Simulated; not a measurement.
# Ti(0001) / 3 layers Al(111) / Ti(0001): resistance against film thickness, part 2 of 3

Wanted: interface resistance and thickness dependence for Ti(0001) / 3 layers Al(111) / Ti(0001).

unnamed code; plane-wave DFT, PBEsol, PAW files; ballistic transport by layer matching (Landauer), zero bias; PAW set soft_1.

So far. Step 2 (With 3 layers): The lead's potential steps by 36 meV from period to period, which the log calls too much for a lead. The program estimates the junction's conductance to 8.6 % from the k-mesh, 6.5 % from the leads' distance from neutral and 27 % from their steps; more lead layers would test the latter.

### Step 3. With 5 layers, film layers 5

The stack now holds 5 film layers; the k-mesh follows the cell, and the energies span -0.27 to 0.27 eV.

System of this step: Ti(0001) / 5 layers Al(111) / Ti(0001). The cell holds 13 atoms: 8 Ti and 5 Al. Its edges and angles: a = 2.950 Å, b = 2.950 Å, c = 29.794 Å, α = 87.2°, β = 92.8°, γ = 120.0°. It derives from Ti and Al. Regions: lead, 8 atoms (8 Ti); films, 5 atoms (5 Al). The structure is stacked along c, and the current runs across the ab planes.

Contents of input.yaml:

```yaml
crystal:
  lattice:
    - [2.95, 0.0, 0.0]
    - [-1.475, 2.5547749412, 0.0]
    - [-1.475, 0.8515916471, 29.7453809905]
  atoms:
    - { symbol: Ti, position: [0.346461422, 0.653538578, 0.0393842661] }
    - { symbol: Ti, position: [0.7060509328, 0.2939490672, 0.1181527983] }
    - { symbol: Ti, position: [0.3989737768, 0.6010262232, 0.1969213305] }
    - { symbol: Ti, position: [0.7585632876, 0.2414367124, 0.2756898627] }
    - { symbol: Al, position: [0.117353101, 0.882646899, 0.352059303] }
    - { symbol: Al, position: [0.4753432172, 0.5246567828, 0.4260296515] }
    - { symbol: Al, position: [0.8333333333, 0.1666666667, 0.5] }
    - { symbol: Al, position: [0.1913234495, 0.8086765505, 0.5739703485] }
    - { symbol: Al, position: [0.5493135657, 0.4506864343, 0.647940697] }
    - { symbol: Ti, position: [0.2414367124, 0.7585632876, 0.7243101373] }
    - { symbol: Ti, position: [0.6010262232, 0.3989737768, 0.8030786695] }
    - { symbol: Ti, position: [0.2939490672, 0.7060509328, 0.8818472017] }
    - { symbol: Ti, position: [0.653538578, 0.346461422, 0.9606157339] }
kpoints:
  mp_grid: { grid: [15, 15, 1] }
hamiltonian:
  xc: pbesol
  pseudopotentials: { kind: paw, paw: { folder: soft_1 }, xc_functional: pbe }
scf:
  occupations: { method: fermi_dirac, width: 0.1 }
output:
  transmission:
    leads: [[0, 2]]
    kmesh: [28, 28]
    e_range: [-0.27, 0.27]
    de: 0.036
  write_potential: true
  write_density: true
  volumetric_format: npy
```

Started as:

```console
> dft run input.yaml --threads 4 --pin off --max-ram 8192MiB --backend cpu --events-out ev --progress --plain --runs-dir out
```

Numbers of over 12 decimals in the logs are rounded to 6 here.

The program printed:

```text
[...]
--- Transmission ---
  basis      : 61 plane waves across, 37 finite elements along
  points     : 211, standing for a mesh of 28 x 28
[...]
filled         : 45.6 meV under the level at which it is neutral
    channels       : 6.530612e-1 a spin
[...]
slowest decay  : 0.0401 /Å at (0.1786, 0.0357)
  junction   : crystal 0 to crystal 0, 0.70 to 25.76 Å
    transmission   : 2.416894e-1 a spin
[...]
resistance     : 2.5249e-3 Ω µm² beyond half of each lead's own
[key lines of the parts left out:]
SCF converged after 11 iterations
Free energy (F): -22414.346575 eV
Fermi energy:    10.949658 eV
```

It took 4.2 min on 4 threads of Intel Xeon Platinum 8175M at 2.50GHz (Skylake/Cascade Lake), shared host; peak memory 1.1 GiB; 13 min of CPU time.

Numbers from this step:

| Quantity | Value |
| --- | --- |
| free energy | -22414.3466 eV |
| energy at zero smearing | -22414.1368 eV |
| Fermi energy | 10.95 eV |
| step of the lead's potential | 40.2 meV |
| ballistic conductance of the lead | 6.62e14 S/m² |
| lead conductance per cell | 0.6441 G₀ |
| conductance of the junction | 2.48e14 S/m² |
| junction conductance per cell | 0.2411 G₀ |
| estimated errors of the junction's conductance | 0.2, 0.1, 12.1, 47, 2.9 % (energy step, band edges, k-mesh, leads' steps, distance from neutral) |
| area resistance that the stack adds (contact term taken off, spin by spin) | 2.525 fΩ m² |

Per spin. The transmission, zone mean by energy, zero at the Fermi level:

```
energy (eV)  transmission, zone mean
     -0.270                    0.146
     -0.234                    0.145
     -0.198                    0.190
     -0.162                    0.210
     -0.126                    0.233
     -0.090                    0.244
     -0.054                    0.253
     -0.018                    0.239
      0.018                    0.242
      0.054                    0.226
      0.090                    0.213
      0.126                    0.243
      0.162                    0.267
      0.198                    0.297
      0.234                    0.315
      0.270                    0.316
```

The conductance of the junction is 2.5e14 S/m², 11 % over the 2.2e14 S/m² of the last finished run, within the error estimates, leads' steps apart, of 8.6 and 12 %. The estimate from the leads' steps, 47 %, is larger still.

### Step 4. With 6 layers, film layers 6

The stack now holds 6 film layers; the k-mesh follows the cell, and the energies span -0.27 to 0.27 eV.

System of this step: Ti(0001) / 6 layers Al(111) / Ti(0001). The cell holds 14 atoms: 8 Ti and 6 Al. Its edges and angles: a = 2.950 Å, b = 2.950 Å, c = 31.946 Å, α = 90.0°, β = 90.0°, γ = 120.0°. It derives from Ti and Al. Regions: lead, 8 atoms (8 Ti); films, 6 atoms (6 Al). The structure is stacked along c, and the current runs across the ab planes.

input.yaml, the sections that differ from step 3:

```yaml
crystal:
  lattice:
    - [2.95, 0.0, 0.0]
    - [-1.475, 2.5547749412, 0.0]
    - [0.0, 0.0, 31.9456571886]
  atoms:
    - { symbol: Ti, position: [0.3333333333, 0.6666666667, 0.0366716513] }
    - { symbol: Ti, position: [0.6666666667, 0.3333333333, 0.1100149538] }
    - { symbol: Ti, position: [0.3333333333, 0.6666666667, 0.1833582563] }
    - { symbol: Ti, position: [0.6666666667, 0.3333333333, 0.2567015589] }
    - { symbol: Al, position: [0.0, 0.0, 0.3278110085] }
    - { symbol: Al, position: [0.3333333333, 0.6666666667, 0.3966866051] }
    - { symbol: Al, position: [0.6666666667, 0.3333333333, 0.4655622017] }
    - { symbol: Al, position: [0.0, 0.0, 0.5344377983] }
    - { symbol: Al, position: [0.3333333333, 0.6666666667, 0.6033133949] }
    - { symbol: Al, position: [0.6666666667, 0.3333333333, 0.6721889915] }
    - { symbol: Ti, position: [0.3333333333, 0.6666666667, 0.7432984411] }
    - { symbol: Ti, position: [0.6666666667, 0.3333333333, 0.8166417437] }
    - { symbol: Ti, position: [0.3333333333, 0.6666666667, 0.8899850462] }
    - { symbol: Ti, position: [0.6666666667, 0.3333333333, 0.9633283487] }
# kpoints, hamiltonian, scf, output: as in step 3
```

The program printed:

```text
[...]
Crystal: 14 atoms, lattice volume = 240.761 Å³
Basis set: ecut = 420 eV, 4607 PW (Γ)
Bands: 71, of which v1, the nominal top of the filled ones, is band 57 counted from 1 (56 counted from 0)
Symmetry: 6 space group operations
[...]
k-points: 27 of 225 (time reversal used)
[...]
--- Transmission ---
  basis      : 61 plane waves across, 40 finite elements along
  points     : 80, standing for a mesh of 28 x 28
[...]
filled         : 41.2 meV under the level at which it is neutral
    channels       : 6.530612e-1 a spin
[...]
slowest decay  : 0.0458 /Å at (0.1786, 0.0357)
  junction   : crystal 0 to crystal 0, 0.70 to 27.96 Å
    transmission   : 1.708616e-1 a spin
[...]
resistance     : 4.3484e-3 Ω µm² beyond half of each lead's own
[key lines of the parts left out:]
SCF converged after 9 iterations
Free energy (F): -22938.885453 eV
Fermi energy:    10.737235 eV
```

It took 1.8 min on 4 threads; peak memory 0.89 GiB; 5.2 min of CPU time.

Numbers from this step:

```yaml
free_energy: -22938.8855 eV
energy_at_zero_smearing: -22938.6686 eV
fermi_energy: 10.74 eV
step_of_the_lead_s_potential: 32 meV
ballistic_conductance_of_the_lead: 6.65e14 S/m²
estimated_errors_of_the_lead_s_conductance: 0, 7.5, 3.7 % (band edges, k-mesh, distance from neutral)
lead_conductance_per_cell: 0.6471 G₀
conductance_of_the_junction: 1.71e14 S/m²
junction_conductance_per_cell: 0.1663 G₀
estimated_errors_of_the_junction_s_conductance: 1.2, 0.9, 15.3, 39.3, 4.7 % (energy step, band edges, k-mesh, leads' steps, distance from neutral)
area_resistance_that_the_stack_adds_contact_term_taken_off_spin_by_spin: 4.348 fΩ m²
```

Per spin. The transmission, zone mean by energy, zero at the Fermi level:

```
energy (eV)  transmission, zone mean
     -0.270                    0.152
     -0.234                    0.140
     -0.198                    0.130
     -0.162                    0.122
     -0.126                    0.130
     -0.090                    0.149
     -0.054                    0.157
     -0.018                    0.159
      0.018                    0.171
      0.054                    0.180
      0.090                    0.180
      0.126                    0.204
      0.162                    0.234
      0.198                    0.281
      0.234                    0.304
      0.270                    0.367
```

The conductance of the junction is 1.7e14 S/m², 31 % under the 2.5e14 S/m² of the last finished run. The estimate from the leads' steps, 39 %, is larger still.

### Step 5. With 8 layers, film layers 8

The stack now holds 8 film layers; the k-mesh follows the cell, and the energies span -0.27 to 0.27 eV.

System of this step: Ti(0001) / 8 layers Al(111) / Ti(0001). The cell holds 16 atoms: 8 Ti and 8 Al. Cell: a = 2.950 Å, b = 2.950 Å, c = 36.386 Å, α = 87.7°, β = 92.3°, γ = 120.0°. It derives from Ti and Al. Regions: lead, 8 atoms (8 Ti); films, 8 atoms (8 Al). The structure is stacked along c, and the current runs across the ab planes.

input.yaml, the sections that differ from step 4:

```yaml
crystal:
  lattice:
    - [2.95, 0.0, 0.0]
    - [-1.475, 2.5547749412, 0.0]
    - [-1.475, 0.8515916471, 36.3462095848]
  atoms:
    - { symbol: Ti, position: [0.3440772322, 0.6559227678, 0.0322316966] }
    - { symbol: Ti, position: [0.6988983633, 0.3011016367, 0.0966950898] }
    - { symbol: Ti, position: [0.3870528277, 0.6129471723, 0.161158483] }
    - { symbol: Ti, position: [0.7418739587, 0.2581260413, 0.2256218762] }
    - { symbol: Al, position: [0.0960406254, 0.9039593746, 0.2881218762] }
    - { symbol: Al, position: [0.4495528277, 0.5504471723, 0.348658483] }
    - { symbol: Al, position: [0.8030650299, 0.1969349701, 0.4091950898] }
    - { symbol: Al, position: [0.1565772322, 0.8434227678, 0.4697316966] }
    - { symbol: Al, position: [0.5100894345, 0.4899105655, 0.5302683034] }
    - { symbol: Al, position: [0.8636016367, 0.1363983633, 0.5908049102] }
    - { symbol: Al, position: [0.217113839, 0.782886161, 0.651341517] }
    - { symbol: Al, position: [0.5706260413, 0.4293739587, 0.7118781238] }
    - { symbol: Ti, position: [0.2581260413, 0.7418739587, 0.7743781238] }
    - { symbol: Ti, position: [0.6129471723, 0.3870528277, 0.838841517] }
    - { symbol: Ti, position: [0.3011016367, 0.6988983633, 0.9033049102] }
    - { symbol: Ti, position: [0.6559227678, 0.3440772322, 0.9677683034] }
# kpoints, hamiltonian, scf, output: as in step 4
```

The program printed:

```text
[...]
Crystal: 16 atoms, lattice volume = 273.926 Å³
Basis set: ecut = 420 eV, 5257 PW (Γ)
Bands: 76, of which v1, the nominal top of the filled ones, is band 60 counted from 1 (59 counted from 0)
Symmetry: 2 space group operations
k-points: 64 of 225 (time reversal used)
[...]
--- Transmission ---
  basis      : 61 plane waves across, 45 finite elements along
  points     : 211, standing for a mesh of 28 x 28
[...]
filled         : 43.0 meV under the level at which it is neutral
    channels       : 6.530612e-1 a spin
[...]
slowest decay  : 0.0438 /Å at (-0.2143, 0.1786)
  junction   : crystal 0 to crystal 0, 0.70 to 32.36 Å
    transmission   : 1.743758e-1 a spin
[...]
resistance     : 4.3701e-3 Ω µm² beyond half of each lead's own
[key lines of the parts left out:]
SCF converged after 9 iterations
Free energy (F): -23987.972916 eV
Fermi energy:    10.388052 eV
```

It took 5.6 min on 4 threads; peak memory 1.3 GiB; 15 min of CPU time.

Numbers from this step:

- free energy: -23987.9729 eV
- energy at zero smearing: -23987.7430 eV
- Fermi energy: 10.39 eV
- step of the lead's potential: 28.8 meV
- ballistic conductance of the lead: 6.63e14 S/m²
- estimated errors of the lead's conductance: 0, 7.6, 3.9 % (band edges, k-mesh, distance from neutral)
- lead conductance per cell: 0.6453 G₀
- conductance of the junction: 1.70e14 S/m²
- junction conductance per cell: 0.1656 G₀
- estimated errors of the junction's conductance: 0.3, 1.3, 12.2, 30.9, 9.1 % (energy step, band edges, k-mesh, leads' steps, distance from neutral)
- area resistance that the stack adds (contact term taken off, spin by spin): 4.370 fΩ m²

Per spin. Transmission, zone mean against energy, zero at the Fermi level:

```
energy (eV)  transmission, zone mean
     -0.270                   0.0620
     -0.234                   0.0749
     -0.198                   0.0808
     -0.162                   0.0861
     -0.126                    0.104
     -0.090                    0.127
     -0.054                    0.145
     -0.018                    0.155
      0.018                    0.174
      0.054                    0.187
      0.090                    0.180
      0.126                    0.214
      0.162                    0.254
      0.198                    0.299
      0.234                    0.297
      0.270                    0.318
```

The conductance of the junction is 1.7e14 S/m², 0.43 % under the 1.7e14 S/m² of the last finished run, within the error estimates, leads' steps apart, of 15 and 12 %. The estimate from the leads' steps, 31 %, is larger still.

### Step 6. With 10 layers, film layers 10

The stack now holds 10 film layers; the k-mesh follows the cell, and the energies span -0.27 to 0.27 eV.

System of this step: Ti(0001) / 10 layers Al(111) / Ti(0001). The cell holds 18 atoms: 8 Ti and 10 Al. Its edges and angles: a = 2.950 Å, b = 2.950 Å, c = 40.782 Å, α = 92.1°, β = 87.9°, γ = 120.0°. It derives from Ti and Al. Regions: lead, 8 atoms (8 Ti); films, 10 atoms (10 Al). The structure is stacked along c, and the current runs across the ab planes.

input.yaml, the sections that differ from step 5:

```yaml
crystal:
  lattice:
    - [2.95, 0.0, 0.0]
    - [-1.475, 2.5547749412, 0.0]
    - [1.475, -0.8515916471, 40.746761981]
  atoms:
    - { symbol: Ti, position: [0.3237497497, 0.6762502503, 0.0287507508] }
    - { symbol: Ti, position: [0.6379159159, 0.3620840841, 0.0862522524] }
    - { symbol: Ti, position: [0.2854154153, 0.7145845847, 0.143753754] }
    - { symbol: Ti, position: [0.5995815814, 0.4004184186, 0.2012552557] }
    - { symbol: Al, position: [0.9143315314, 0.0856684686, 0.2570054058] }
    - { symbol: Al, position: [0.2296652652, 0.7703347348, 0.3110042045] }
    - { symbol: Al, position: [0.5449989989, 0.4550010011, 0.3650030032] }
    - { symbol: Al, position: [0.8603327327, 0.1396672673, 0.4190018019] }
    - { symbol: Al, position: [0.1756664665, 0.8243335335, 0.4730006006] }
    - { symbol: Al, position: [0.4910002002, 0.5089997998, 0.5269993994] }
    - { symbol: Al, position: [0.806333934, 0.193666066, 0.5809981981] }
    - { symbol: Al, position: [0.1216676677, 0.8783323323, 0.6349969968] }
    - { symbol: Al, position: [0.4370014015, 0.5629985985, 0.6889957955] }
    - { symbol: Al, position: [0.7523351353, 0.2476648647, 0.7429945942] }
    - { symbol: Ti, position: [0.4004184186, 0.5995815814, 0.7987447443] }
    - { symbol: Ti, position: [0.7145845847, 0.2854154153, 0.856246246] }
    - { symbol: Ti, position: [0.3620840841, 0.6379159159, 0.9137477476] }
    - { symbol: Ti, position: [0.6762502503, 0.3237497497, 0.9712492492] }
# kpoints, hamiltonian, scf, output: as in step 5
```

The program printed:

```text
[...]
Crystal: 18 atoms, lattice volume = 307.091 Å³
Basis set: ecut = 420 eV, 5903 PW (Γ)
Bands: 81, of which v1, the nominal top of the filled ones, is band 63 counted from 1 (62 counted from 0)
Symmetry: 2 space group operations
k-points: 64 of 225 (time reversal used)
[...]
--- Transmission ---
  basis      : 61 plane waves across, 51 finite elements along
  points     : 211, standing for a mesh of 28 x 28
[...]
filled         : 44.3 meV under the level at which it is neutral
    channels       : 6.530612e-1 a spin
[...]
slowest decay  : 0.0422 /Å at (-0.2143, 0.0357)
  junction   : crystal 0 to crystal 0, 0.70 to 36.76 Å
    transmission   : 2.298165e-1 a spin
[...]
resistance     : 2.8511e-3 Ω µm² beyond half of each lead's own
[key lines of the parts left out:]
SCF converged after 9 iterations
Free energy (F): -25037.024310 eV
Fermi energy:    10.100369 eV
```

Run time: 5.6 min. Hardware: 4 threads; peak memory 1.5 GiB.

Numbers from this step:

```
free energy                                                                : -25037.0243 eV
energy at zero smearing                                                    : -25036.7750 eV
Fermi energy                                                               : 10.10 eV
step of the lead's potential                                               : 33.2 meV
ballistic conductance of the lead                                          : 6.64e14 S/m²
estimated errors of the lead's conductance                                 : 0, 7.6, 3.8 % (band edges, k-mesh, distance from neutral)
lead conductance per cell                                                  : 0.6455 G₀
conductance of the junction                                                : 2.30e14 S/m²
junction conductance per cell                                              : 0.2232 G₀
estimated errors of the junction's conductance                             : 0.1, 0.8, 13.1, 46.6, 0.9 % (energy step, band edges, k-mesh, leads' steps, distance from neutral)
area resistance that the stack adds (contact term taken off, spin by spin) : 2.851 fΩ m²
```

Per spin. Table of transmission, zone mean by energy, zero at the Fermi level:

```
energy (eV)  transmission, zone mean
     -0.270                   0.0931
     -0.234                    0.102
     -0.198                    0.127
     -0.162                    0.139
     -0.126                    0.164
     -0.090                    0.186
     -0.054                    0.215
     -0.018                    0.224
      0.018                    0.230
      0.054                    0.221
      0.090                    0.207
      0.126                    0.241
      0.162                    0.261
      0.198                    0.284
      0.234                    0.283
      0.270                    0.292
```

The conductance of the junction is 2.3e14 S/m², 35 % over the 1.7e14 S/m² of the last finished run. The estimate from the leads' steps, 47 %, is larger still.

### Step 7. The ladder

Times are for 4 threads of Intel Xeon Platinum 8175M at 2.50GHz (Skylake/Cascade Lake), shared host. Results by setting:

```
no.  film layers  area resistance that the stack adds (contact term taken off, spin by spin) (fΩ m²)  conductance of the junction (S/m²)     time  memory (GiB)
  1            3                                                                               2.987                             2.22e14  3.9 min          0.77
  2            5                                                                               2.525                             2.48e14  4.2 min           1.1
  3            6                                                                               4.348                             1.71e14  1.8 min          0.89
  4            8                                                                               4.370                             1.70e14  5.6 min           1.3
  5           10                                                                               2.851                             2.30e14  5.6 min           1.5
```

(Continued in part 3 of 3.)

[Logs are printed without paths, hosts, clocks, repeated set-up lines and the standing remarks that a program may print on its own settings, such as how far it seeks lower states.]

[Hosts, paths, dates, database ids (printed as entryN), source tags and the programs' standing remarks are cut or masked in the printed files.]
